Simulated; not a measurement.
# Which metal contacts puckered SnS? The Schottky-Mott estimate

If a metal and one layer of puckered SnS lined up by their vacuum levels alone, the barrier for electrons would be the work function less the affinity, and that for holes the ionisation energy less the work function. What does that give for common contact metals?

**Method.** Plane waves with PAW datasets (the program's set soft_2), PBE. Layers: cell and atoms relaxed with a dispersion term, band edges read against the vacuum level. Here the gap is 1.65 eV, the ionisation energy 4.73 eV and the affinity 3.08 eV. Metals: relaxed slabs of 7 layers at the tabulated experimental lattice constant, Fermi-Dirac smearing of 0.1 eV, Ni with spin. Labels allow 0.1 eV either way.

The runs side by side:

```
   metal  work function (eV)  barrier for electrons (eV)  barrier for holes (eV)           by the rule
Sc(0001)                3.59                        0.51                    1.14     favours electrons
 Al(111)                4.03                        0.95                    0.70         favours holes
Hf(0001)                4.33                        1.25                    0.40         favours holes
Ti(0001)                4.37                        1.29                    0.36         favours holes
 Ag(111)                4.49                        1.41                    0.24         favours holes
 Mo(110)                4.56                        1.48                    0.17         favours holes
 Cu(111)                4.82                        1.74                   −0.09   at the valence edge
  W(110)                4.84                        1.76                   −0.11  no barrier for holes
Ru(0001)                5.01                        1.93                   −0.28  no barrier for holes
 Ni(111)                5.06                        1.98                   −0.33  no barrier for holes
 Pd(111)                5.24                        2.16                   −0.51  no barrier for holes
 Au(111)                5.27                        2.19                   −0.54  no barrier for holes
 Pt(111)                5.71                        2.63                   −0.98  no barrier for holes
```

**Answer.** By the rule the Fermi level lies over the conduction edge for 0, inside the gap for 6 and under the valence edge for 7 of the 13 metals. The middle of the gap lies 3.91 eV under the vacuum level: metals with a smaller work function favour electrons, those with a larger one holes. Worked for Cu(111): 4.82 − 3.08 = 1.74 eV and 4.73 − 4.82 = −0.09 eV, which add up to the gap, 1.65 eV.

Caveats: This is the limit without any interaction. A real contact lowers the metal's work function by compressing its electron tail, moves charge and can pin the Fermi level, so barriers at bonded contacts depend far less on the metal; van der Waals contacts come nearer to the rule. The layer is built from a prototype, and its stability was not tested. PBE gaps usually lie under quasiparticle gaps, which makes the two barriers together too small, and a missing barrier can be an artefact of that. Spin-orbit coupling is left out. The table is a selection: not every member that was run is listed.

Wall times in the study that this comes from, which may hold more runs than are used here, on shared hosts:

| run | level | formula | atoms | k-mesh | cutoff | hardware | runs | wall time |
| --- | --- | --- | --- | --- | --- | --- | --- | --- |
| cell relaxation | PBE-D3(BJ) | SnS | 4 | 8×8×1 | 420 eV | 2 threads of AMD EPYC 7R43 (Zen 3) | 1 | 4.8 min |
| SCF, bands and DOS | PBE-D3(BJ) | SnS | 4 | 10×12×1 | 420 eV | 2 threads of AMD EPYC 7R43 (Zen 3) | 2 | 2.3 to 2.4 min each |
| SCF and bands | PBE-D3(BJ) | SnS | 4 | 10×12×1 | 420 eV | 2 threads of AMD EPYC 7R43 (Zen 3) | 3 | 48 s to 1.8 min each |
| SCF and bands | PBE, spin-orbit | SnS | 4 | 8×8×1 | 420 eV | 2 threads of AMD EPYC 7R43 (Zen 3) | 2 | 4.4 to 9 min each |
| SCF | PBE | Sc | 7 | 14×14×1 | 420 eV to 1350 eV | 2 threads of Intel Xeon 6975P-C (Granite Rapids) | 3 | 40 s to 3.2 min each |
| SCF | LDA | Sc | 7 | 14×14×1 | 420 eV to 1061.2 eV | 2 threads of Intel Xeon 6975P-C (Granite Rapids) | 2 | 42 s to 3.1 min each |
| SCF | PBEsol | Sc | 7 | 14×14×1 | 420 eV | 2 threads of Intel Xeon 6975P-C (Granite Rapids) | 1 | 42 s |
| SCF | RPBE | Sc | 7 | 14×14×1 | 420 eV | 2 threads of Intel Xeon 6975P-C (Granite Rapids) | 1 | 43 s |
| SCF | r2SCAN | Sc | 7 | 14×14×1 | 500 eV | 2 threads of Intel Xeon 6975P-C (Granite Rapids) | 1 | 67 s |
| relaxation of atoms | PBE | Sc | 7 | 14×14×1 | 420 eV | 2 threads of Intel Xeon 6975P-C (Granite Rapids) | 1 | 50 s |
| SCF | PBE | Al | 7 | 16×16×1 | 420 eV to 570 eV | 2 threads of Arm Neoverse V2 | 3 | 8.6 to 12 s each |
| SCF | LDA | Al | 7 | 16×16×1 | 420 eV to 598.7 eV | 2 threads of Arm Neoverse V2 | 2 | 8.1 to 12 s each |
| SCF | PBEsol | Al | 7 | 16×16×1 | 420 eV | 2 threads of Arm Neoverse V2 | 1 | 7.6 s |
| SCF | RPBE | Al | 7 | 16×16×1 | 420 eV | 2 threads of Arm Neoverse V2 | 1 | 7.6 s |
| SCF | r2SCAN | Al | 7 | 16×16×1 | 500 eV | 2 threads of Arm Neoverse V2 | 1 | 16 s |
| relaxation of atoms | PBE | Al | 7 | 16×16×1 | 420 eV | 2 threads of Arm Neoverse V2 | 1 | 13 s |
| SCF | PBE | Hf | 7 | 15×15×1 | 420 eV to 1230 eV | 4 threads of Intel Xeon 6975P-C (Granite Rapids) | 3 | 51 s to 2.9 min each |
| SCF | LDA | Hf | 7 | 15×15×1 | 420 eV to 789.1 eV | 4 threads of Intel Xeon 6975P-C (Granite Rapids) | 2 | 45 to 48 s each |
| SCF | PBEsol | Hf | 7 | 15×15×1 | 420 eV | 4 threads of Intel Xeon 6975P-C (Granite Rapids) | 1 | 49 s |
| SCF | RPBE | Hf | 7 | 15×15×1 | 420 eV | 4 threads of Intel Xeon 6975P-C (Granite Rapids) | 1 | 49 s |
| SCF | r2SCAN | Hf | 7 | 15×15×1 | 500 eV | 4 threads of Intel Xeon 6975P-C (Granite Rapids) | 1 | 85 s |
| relaxation of atoms | PBE | Hf | 7 | 15×15×1 | 420 eV | 4 threads of Intel Xeon 6975P-C (Granite Rapids) | 1 | 2.8 min |
| SCF | PBE, spin-orbit | Hf | 7 | 15×15×1 | 420 eV | 4 threads of Intel Xeon 6975P-C (Granite Rapids) | 1 | 5.3 min |
| SCF | PBE | Ti | 7 | 16×16×1 | 420 eV to 1230 eV | 2 threads of Arm Neoverse N1 | 3 | 63 s to 7.6 min each |
| SCF | LDA | Ti | 7 | 16×16×1 | 420 eV to 1142.9 eV | 2 threads of Arm Neoverse N1 | 2 | 63 s to 6.5 min each |
| SCF | PBEsol | Ti | 7 | 16×16×1 | 420 eV | 2 threads of Arm Neoverse N1 | 1 | 62 s |
| SCF | RPBE | Ti | 7 | 16×16×1 | 420 eV | 2 threads of Arm Neoverse N1 | 1 | 60 s |
| SCF | r2SCAN | Ti | 7 | 16×16×1 | 500 eV | 2 threads of Arm Neoverse N1 | 1 | 2.1 min |
| relaxation of atoms | PBE | Ti | 7 | 16×16×1 | 420 eV | 2 threads of Arm Neoverse N1 | 1 | 3.1 min |
| SCF | PBE | various | 7 | 16×16×1 to 18×18×1 | 420 eV to 1800 eV | 4 threads of Arm Neoverse N1 | 24 | 37 s to 23 min each |
| SCF | LDA | various | 7 | 16×16×1 to 18×18×1 | 420 eV to 1251.7 eV | 4 threads of Arm Neoverse N1 | 16 | 36 s to 5.9 min each |
| SCF | PBEsol | various | 7 | 16×16×1 to 18×18×1 | 420 eV | 4 threads of Arm Neoverse N1 | 8 | 37 s to 1.7 min each |
| SCF | RPBE | various | 7 | 16×16×1 to 18×18×1 | 420 eV | 4 threads of Arm Neoverse N1 | 8 | 36 s to 1.7 min each |
| SCF | r2SCAN | various | 7 | 16×16×1 to 18×18×1 | 500 eV | 4 threads of Arm Neoverse N1 | 8 | 73 s to 3.1 min each |
| relaxation of atoms | PBE | various | 7 | 16×16×1 to 18×18×1 | 420 eV | 4 threads of Arm Neoverse N1 | 8 | 82 s to 4.4 min each |
| SCF | PBE, spin-orbit | various | 7 | 16×16×1 to 17×17×1 | 420 eV | 4 threads of Arm Neoverse N1 | 7 | 4.8 to 13 min each |
| SCF | PBE, spin-polarised | Ni | 7 | 19×19×1 | 420 eV to 1400 eV | 4 threads of Arm Neoverse N1 | 2 | 2.9 to 15 min each |
| SCF | LDA, spin-polarised | Ni | 7 | 19×19×1 | 420 eV to 1333.4 eV | 4 threads of Arm Neoverse N1 | 2 | 3.7 to 14 min each |
| SCF | PBEsol, spin-polarised | Ni | 7 | 19×19×1 | 420 eV | 4 threads of Arm Neoverse N1 | 1 | 2.9 min |
| SCF | RPBE, spin-polarised | Ni | 7 | 19×19×1 | 420 eV | 4 threads of Arm Neoverse N1 | 1 | 2.8 min |
| SCF | r2SCAN, spin-polarised | Ni | 7 | 19×19×1 | 500 eV | 4 threads of Arm Neoverse N1 | 1 | 34 min |
| relaxation of atoms | PBE, spin-polarised | Ni | 7 | 19×19×1 | 420 eV | 4 threads of Arm Neoverse N1 | 1 | 4.9 min |

[Logs are printed without paths, hosts, clocks, repeated set-up lines and the standing remarks that a program may print on its own settings, such as how far it seeks lower states.]
